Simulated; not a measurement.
## GaS/GaS (GaSe type bilayer): the gap up the ladder of methods

Aim: the gap of GaS/GaS (GaSe type bilayer) at several levels of theory on one structure, with the time that each takes.

Calculated with an electronic-structure code; density functionals, hybrids and G0W0, plane waves, PAW.

## (1) Set-up

The cell holds 8 atoms: 4 Ga and 4 S. Cell: a = 3.593 Å, b = 3.593 Å, c = 47.900 Å, α = 90.0°, β = 90.0°, γ = 120.0°. Regions: layer 1 (GaS), 4 atoms (2 Ga and 2 S); layer 2 (GaS), 4 atoms (2 Ga and 2 S). Vacuum lies along c.

The structure was relaxed with PBE-D3(BJ). The runs that relaxed it are not among those shown. The Coulomb interaction is cut off across the vacuum.

The logs state that the PAW files were generated under PBE.

## (2) PBE on the 6×6×1 mesh

Levels along a band path and on the mesh show where this functional puts the band edges.

This step: DFT, PBE, plane waves, PAW; PAW set soft_1.

File input.yaml:

```yaml
crystal:
  lattice:
    - [3.5934409483, 0.0, 0.0]
    - [-1.7967204741, 3.1120111482, 0.0]
    - [0.0, 0.0, 47.9]
  atoms:
    - { symbol: Ga, position: [0.3333333333, 0.6666666667, 0.4452437401] }
    - { symbol: Ga, position: [0.3333333333, 0.6666666667, 0.3941077785] }
    - { symbol: S, position: [0.6666666667, 0.3333333333, 0.467930262] }
    - { symbol: S, position: [0.6666666667, 0.3333333333, 0.3713226345] }
    - { symbol: Ga, position: [0.6666666667, 0.3333333333, 0.605892803] }
    - { symbol: Ga, position: [0.6666666667, 0.3333333333, 0.554759299] }
    - { symbol: S, position: [0.0, 0.0, 0.6286773655] }
    - { symbol: S, position: [0.0, 0.0, 0.5320610374] }
  periodic: [true, true, false]
kpoints:
  mp_grid: { grid: [6, 6, 1] }
  band_path:
    path:
      - [0, 0, 0]
      - [0.5, 0, 0]
      - [0.3333333333333, 0.3333333333333, 0]
      - [0, 0, 0]
    npoints: 10
hamiltonian:
  xc: pbe
  pseudopotentials: { kind: paw, paw: { folder: soft_1 } }
scf:
  occupations: { method: fermi_dirac, width: 0.02 }
  n_extra_bands: 6
output:
  eigenvalues: true
  write_density: true
  write_potential: true
  elf: true
  volumetric_format: npy
```

Started as:

```bash
dft run input.yaml --threads 4 --pin off --max-ram 17510MiB --backend cpu --events-out ev --progress --plain --runs-dir out
```

Numbers of over 12 decimals in the logs are rounded to 6 here.

The program printed:

```text
scf.n_extra_bands = 6 over 38 filled bands (N_el = 76.0): the run solves 44 bands
Engine: dft, aarch64-unknown-linux-gnu
Pseudopotentials: kind: paw
Pseudopotential: Ga, paw, valence charge 13, recommended cutoff 420 eV (normal), soft_1/Ga.paw
Pseudopotential: S, paw, valence charge 6, recommended cutoff 420 eV (normal), soft_1/S.paw
Functional definition: PBE
  parameter kappa = 0.804
  parameter beta = 0.066725
  exchange = pbe_x(kappa = kappa, mu = beta*pi^2/3)
  correlation = pbe_c(beta = beta)
Crystal: 8 atoms, lattice volume = 535.657 Å³
Basis set: ecut = 420 eV, 10277 PW (Γ)
Bands: 44, of which v1, the nominal top of the filled ones, is band 38 counted from 1 (37 counted from 0)
Symmetry: 6 space group operations
Space group: P3m1 (ITA 156), of the structure as read, at distance tolerance 8.1e-5 Å
k-points: 7 of 36 (time reversal used)
Non-local potential: Ga, projectors of the file, l = 0: 2, l = 1: 2, l = 2: 3, l = 3: 1
Non-local potential: S, projectors of the file, l = 0: 2, l = 1: 2, l = 2: 1
PAW form: soft (Blöchl's): semilocal exchange-correlation on the pseudo side does not see the compensation charge
PAW one-centre angular grid: Ga, 590 points (default); XC on 64 Gauss nodes
PAW one-centre angular grid: S, 110 points (default); XC on 64 Gauss nodes
Initial density: superposition of atomic densities (neutral atoms: chi_scale 0, normalization atom)
Initial wavefunctions: pseudopotential atomic-orbital guess
Functional: x = pbe(κ = 0.804, μ = 0.219515), c = pbe(β = 0.066725)
SCF iter   1: F=—  HF=-18746.399387 eV  |F-HF|=—  |Δ(HF+E_count)|=         —  Δρ=2.50e-2  dr2=3.81e0  ethr=3.10e-3  ⟨swp⟩=12.6  Hψ=1829  notcnv=0
preconditioner: auto → Resta (q_TF=auto, 1.970 Å⁻¹)  ε∞=2.1  [insulator: Δε(μ)=2.344 eV  Ē_g=13.324 eV  σ=0.020 eV  W_gap=1.00  n_scr=30 (ndim 8)  ℏωp=14.0 eV  f_vac=0.666  D(μ)=0.00/eV (n_scr^D=0)  ε∞_Penn≈2.1  vacuum switching on, ρ_ref=1.3e-2 e/Å³]
SCF iter   2: F=—  HF=-18745.589114 eV  |F-HF|=—  |Δ(HF+E_count)|=   8.10e-1  Δρ=1.31e-2  dr2=7.37e-1  ethr=3.10e-3  ⟨swp⟩=5.0  Hψ=818  notcnv=0  defer=14
SCF iter   3: F=—  HF=-18745.535835 eV  |F-HF|=—  |Δ(HF+E_count)|=   5.33e-2  Δρ=5.74e-3  dr2=1.59e-1  ethr=9.70e-4  ⟨swp⟩=4.6  Hψ=708  notcnv=0  defer=14
SCF iter   4: F=—  HF=-18745.527800 eV  |F-HF|=—  |Δ(HF+E_count)|=   8.04e-3  Δρ=1.59e-3  dr2=9.11e-3  ethr=2.09e-4  ⟨swp⟩=3.6  Hψ=707  notcnv=0  defer=14
SCF iter   5: F=—  HF=-18745.528883 eV  |F-HF|=—  |Δ(HF+E_count)|=   1.08e-3  Δρ=4.74e-4  dr2=3.92e-3  ethr=1.20e-5  ⟨swp⟩=3.0  Hψ=782  notcnv=0  defer=14
SCF iter   6: F=—  HF=-18745.528145 eV  |F-HF|=—  |Δ(HF+E_count)|=   7.38e-4  Δρ=2.08e-4  dr2=5.56e-4  ethr=5.16e-6  ⟨swp⟩=2.4  Hψ=591  notcnv=0  defer=14
SCF iter   7: F=—  HF=-18745.528185 eV  |F-HF|=—  |Δ(HF+E_count)|=   3.97e-5  Δρ=1.05e-4  dr2=9.32e-5  ethr=7.32e-7  ⟨swp⟩=3.4  Hψ=601  notcnv=0  defer=14
SCF iter   8: F=—  HF=-18745.528334 eV  |F-HF|=—  |Δ(HF+E_count)|=   1.49e-4  Δρ=3.63e-5  dr2=1.35e-5  ethr=1.23e-7  ⟨swp⟩=2.7  Hψ=622  notcnv=0  defer=14
SCF iter   9: F=—  HF=-18745.528347 eV  |F-HF|=—  |Δ(HF+E_count)|=   1.32e-5  Δρ=2.64e-5  dr2=4.11e-5  ethr=1.78e-8  ⟨swp⟩=2.9  Hψ=694  notcnv=0  defer=14  recentre
SCF iter  10: F=—  HF=-18745.528342 eV  |F-HF|=—  |Δ(HF+E_count)|=   4.48e-6  Δρ=4.61e-6  dr2=2.08e-7  ethr=1.78e-8  ⟨swp⟩=2.4  Hψ=374  notcnv=0  defer=14
SCF iter  11: F=-18745.528343 eV  HF=-18745.528343 eV  |F-HF|=2.08e-8  |Δ(HF+E_count)|=   2.14e-7  Δρ=2.22e-6  dr2=2.94e-8  ethr=1.32e-10  ⟨swp⟩=15.7  Hψ=1469  notcnv=0
SCF 1 converged in 11 iterations: F = -18745.528343 eV  dr2 = 2.94e-8
[...]
NSCF: frozen V_eff on 31 k-points
WARN: The output density's exchange-correlation potential varies sharply where the density is thin. Do not read a vacuum level from v_tot or v_xc, or from such a field of the output density. On a cell that repeats whose density bears no net charge and no dipole along the vacuum's axis use v_es (v_loc + v_h of the components); under efield.dipole_correction with no amplitude use v_es + v_field, which holds any externa [...]
SCF converged after 11 iterations
Free energy (F): -18745.528343 eV
Harris-Foulkes:  -18745.528343 eV  (|F-HF|=2.08e-8)
Internal energy: -18745.528343 eV  (E = F + TS)
E sigma→0 (E₀):  -18745.528343 eV
Fermi energy:    -4.910259 eV
--- Per-component energies (eV) ---
  E_band       = -1219.088473
  E_kinetic    = 867.845075
  E_local      = -340301.543326  (includes V_loc(G=0)·N_el)
  E_nonlocal   = -233.490263
  E_hartree    = 170333.939380
  E_xc         = -607.605172
  E_vxc        = -552.844183  (∫ρ·V_xc dr)
  E_paw        = -10400.398899  (= ΣΔE_a)
  E_vpaw       = -1666.962320  (= ΣTr[D̂ρ^β])
  E_aug_tail   = -0.000846  (compensation charges beyond the density's cutoff)
  E_ewald      = 161595.725708
  E_smearing   = -0.000000  (= −TS)
  E_closure    = 0.000000  (closes the sum)
  Σ components = -18745.528343   (vs F -18745.528343, Δ=0.00e0)
--- Band table (eV; the first three rows and the last of 7) ---
  k-point 0: bands = [... 34 lower, -6.9853, -6.9853, -6.6817, -5.9587, -3.7870, -3.4097, -2.6595, -2.5853, ... 2 higher]
  k-point 1: bands = [... 34 lower, -7.3772, -7.3244, -6.4452, -5.9874, -2.7804, -2.6629, -2.3795, -2.3100, ... 2 higher]
  k-point 2: bands = [... 34 lower, -7.9634, -7.8925, -6.7738, -6.6392, -3.6158, -3.3994, -3.1040, -2.9719, ... 2 higher]
  k-point 6: bands = [... 34 lower, -7.9208, -7.8506, -7.6234, -7.5291, -3.5627, -3.5064, -2.3891, -2.3827, ... 2 higher]
```

The job ended after 28 s (4 threads of Arm Neoverse N1, shared host; peak memory 1.1 GiB).

In the SCF lines HF is the Harris–Foulkes energy and dr2 the Hartree energy of the density residual, in eV; the loop may stop once dr2 is under the threshold and the program's other checks hold. Hψ counts applications of the Hamiltonian.

This step gave:

| Item | Value |
| --- | --- |
| filled bands | 38 |
| gap | 2.073 eV |
| valence top at | k = (0.100, 0.000, 0.000) |
| conduction bottom at | M |
| least direct gap | 2.172 eV |
| cell height | 47.90 Å |
| thickness between outer atoms | 12.33 Å |
| ionisation potential (top face) | 5.924 eV |
| electron affinity (top face) | 3.850 eV |

Over mesh and path the gap is 2.073 eV, from k = (0.100, 0.000, 0.000) to k = (0.500, 0.000, 0.000). The least direct gap found is 2.172 eV, at k = Γ. On the 6×6×1 mesh alone the same run gives 2.102 eV, so that mesh misses an edge of PBE: 2.102 − 2.073 = +0.029 eV. The program's warnings for this run: xc potential rough in thin density.

## (3) PBE+SOC on the 6×6×1 mesh

This run has two-component orbitals with spin-orbit coupling.

This step: DFT, PBE with spin-orbit coupling, plane waves, PAW; PAW set soft_1.

input.yaml, the sections that differ from step 2:

```yaml
kpoints:
  mp_grid: { grid: [6, 6, 1] }
  band_path:
    path:
      - [0.0, 0.0, 0.0]
      - [0.5, 0.0, 0.0]
      - [0.3333333333, 0.3333333333, 0.0]
      - [0.1, 0.0, 0.0]
    npoints: 1
hamiltonian:
  xc: pbe
  pseudopotentials: { kind: paw_fr, paw: { folder: soft_1 } }
scf:
  occupations: { method: fixed }
  n_extra_bands: 12
magnetization:
  noncollinear: true
  spin_orbit: true
# crystal, output: as in step 2
```

The program printed:

```text
[...]
non-collinear run that drives no moment, with spin-orbit: no starting moment large enough to seed its density (crystal.atoms[].spin), no starting occupations that ask for one, no magnetisation constraint and no magnetic field, so the semilocal B_xc is pinned to zero
Crystal: 8 atoms, lattice volume = 535.657 Å³
Basis set: ecut = 420 eV, 10277 PW (Γ)
Bands: 88, of which v1, the nominal top of the filled ones, is band 76 counted from 1 (75 counted from 0)
Symmetry: 6 space group operations + 6 with time reversal
[...]
k-points: 7 of 36 (time reversal used)
Projection manifold: j_resolved (fully-relativistic pseudo-atomic orbitals)
[...]
site 3: m = (+0.0000, +0.0000, +0.0000) μB, |m| = 0.0000 μB  (R = 0.97 Å)
  site 4: m = (+0.0000, +0.0000, +0.0000) μB, |m| = 0.0000 μB  (R = 0.97 Å)
  site 5: m = (+0.0000, +0.0000, +0.0000) μB, |m| = 0.0000 μB  (R = 0.97 Å)
  site 6: m = (+0.0000, +0.0000, +0.0000) μB, |m| = 0.0000 μB  (R = 0.97 Å)
  site 7: m = (+0.0000, +0.0000, +0.0000) μB, |m| = 0.0000 μB  (R = 0.97 Å)
Free energy (F): -18745.870467 eV
[...]
Internal energy: -18745.870467 eV  (E = F + TS)
E sigma→0 (E₀):  -18745.870467 eV
Fermi energy:    -5.956429 eV
[...]
--- Band table (eV; the first three rows and the last of 7) ---
  k-point 0: bands = [... 72 lower, -6.6763, -6.6763, -5.9564, -5.9564, -3.7864, -3.7864, -3.4094, -3.4094, ... 8 higher]
  k-point 1: bands = [... 72 lower, -6.4441, -6.4437, -5.9869, -5.9861, -2.7804, -2.7794, -2.6630, -2.6624, ... 8 higher]
  k-point 2: bands = [... 72 lower, -6.7743, -6.7719, -6.6398, -6.6373, -3.6159, -3.6156, -3.3998, -3.3989, ... 8 higher]
  k-point 6: bands = [... 72 lower, -7.6335, -7.6136, -7.5355, -7.5226, -3.5724, -3.5517, -3.5154, -3.4961, ... 8 higher]
[key lines of the parts left out:]
SCF converged after 11 iterations
Magnetization: |M| = 0.0000 μB,  M = (+0.0000, +0.0000, +0.0000) μB
```

Run time: 2 min. Hardware: 4 threads; peak memory 3.4 GiB.

This step gave:

| Quantity | Value |
| --- | --- |
| gap | 2.072 eV |
| valence top at | k = (0.100, 0.000, 0.000) |
| conduction bottom at | M |
| least direct gap | 2.170 eV |
| cell height | 47.90 Å |
| thickness between outer atoms | 12.33 Å |
| ionisation potential (top face) | 5.922 eV |
| electron affinity (top face) | 3.850 eV |

Over mesh and listed points the gap is 2.072 eV, from k = (0.100, 0.000, 0.000) to k = (0.500, 0.000, 0.000). The least direct gap found is 2.170 eV, at k = Γ. On the 6×6×1 mesh alone the same run gives 2.100 eV, so that mesh misses an edge of PBE+SOC: 2.100 − 2.072 = +0.028 eV. PBE+SOC against PBE: 2.072 − 2.073 = −0.001 eV, with the same mesh, set of files (read in its fully relativistic form for the spin-orbit run) and cutoff, and both edges at the same k points. The spin-orbit run sees mesh and listed points alone, so its gap is an upper bound: the coupling can move an edge off these points, the more so as this crystal has no centre of inversion, and the change over the zone, its sign included where it is small, is not known. The program's warnings for this run: xc potential rough in thin density.

## (4) HSE06 on the 6×6×1 mesh

HSE06 mixes in a quarter of exact exchange at short range.

This step: DFT, HSE06, plane waves, PAW; PAW set soft_1.

Changes to input.yaml since step 3:

```diff
@@ -25,10 +25,7 @@
 hamiltonian:
-  xc: pbe
-  pseudopotentials: { kind: paw_fr, paw: { folder: soft_1 } }
+  xc: hse06
+  pseudopotentials: { kind: paw, paw: { folder: soft_1 } }
 scf:
   occupations: { method: fixed }
-  n_extra_bands: 12
-magnetization:
-  noncollinear: true
-  spin_orbit: true
+  n_extra_bands: 6
 output:
```

The program printed:

```text
[...]
davidson cushion auto → on  (no smearing: the cushion is to keep the highest requested band from converging to the state above it; pin scf.eigensolver.cushion to override)
Crystal: 8 atoms, lattice volume = 535.657 Å³
Basis set: ecut = 420 eV, 10277 PW (Γ)
Bands: 44, of which v1, the nominal top of the filled ones, is band 38 counted from 1 (37 counted from 0)
Symmetry: 6 space group operations
[...]
k-points: 7 of 36 (time reversal used)
[...]
k-point 0: bands = [... 34 lower, -7.6784, -7.6784, -7.2936, -6.5241, -3.3633, -2.9872, -2.2415, -2.1654, ... 2 higher]
  k-point 1: bands = [... 34 lower, -8.1026, -8.0454, -7.0637, -6.5768, -2.3082, -2.1965, -2.0166, -1.9224, ... 2 higher]
  k-point 2: bands = [... 34 lower, -8.7435, -8.6665, -7.4073, -7.2650, -3.4113, -3.1786, -2.6718, -2.5416, ... 2 higher]
  k-point 6: bands = [... 34 lower, -8.7381, -8.6780, -8.2940, -8.2138, -3.4366, -3.3867, -1.8889, -1.8887, ... 2 higher]
  the weakly bound empty levels are not read free of the cell's end (exact_exchange)
[key lines of the parts left out:]
Free energy (F): -18749.882849 eV
Fermi energy:    -6.524092 eV
```

It took 7.6 min on 4 threads; peak memory 9.1 GiB; 29 min of CPU time.

This step gave:

```yaml
gap: 2.814 eV
valence_top_at: k = (0.100, 0.000, 0.000)
conduction_bottom_at: M
least_direct_gap: 3.161 eV
ionisation_potential_top_face: 6.505 eV
electron_affinity_top_face: 3.691 eV
exact_exchange_fraction: 0.25
```

Over mesh and listed points the gap is 2.814 eV, from k = (0.100, 0.000, 0.000) to k = (0.500, 0.000, 0.000). The least direct gap found is 3.161 eV, at k = Γ. On the 6×6×1 mesh alone the same run gives 2.828 eV, so that mesh misses an edge of HSE06: 2.828 − 2.814 = +0.014 eV. HSE06 against PBE: 2.814 − 2.073 = +0.741 eV, with the same mesh, files and cutoff, and both edges at the same k points. The program's warnings for this run: xc potential rough in thin density.

(Part 1 of 2 ends here.)

[Paths, hosts, dates, memory and timing lines, banners, echoed tables and standing remarks are left out of the program output.]

[Logs are printed without paths, hosts, clocks, repeated set-up lines and the standing remarks that a program may print on its own settings, such as how far it seeks lower states.]

[Runs of the session that timed out or met a known fault of the program may be left out.]

[Cells called generated may have been cut or substituted from an entry of the Crystallography Open Database or the Materials Project.]

[Hosts, paths, dates, database ids (printed as entryN), source tags and the programs' standing remarks are cut or masked in the printed files.]
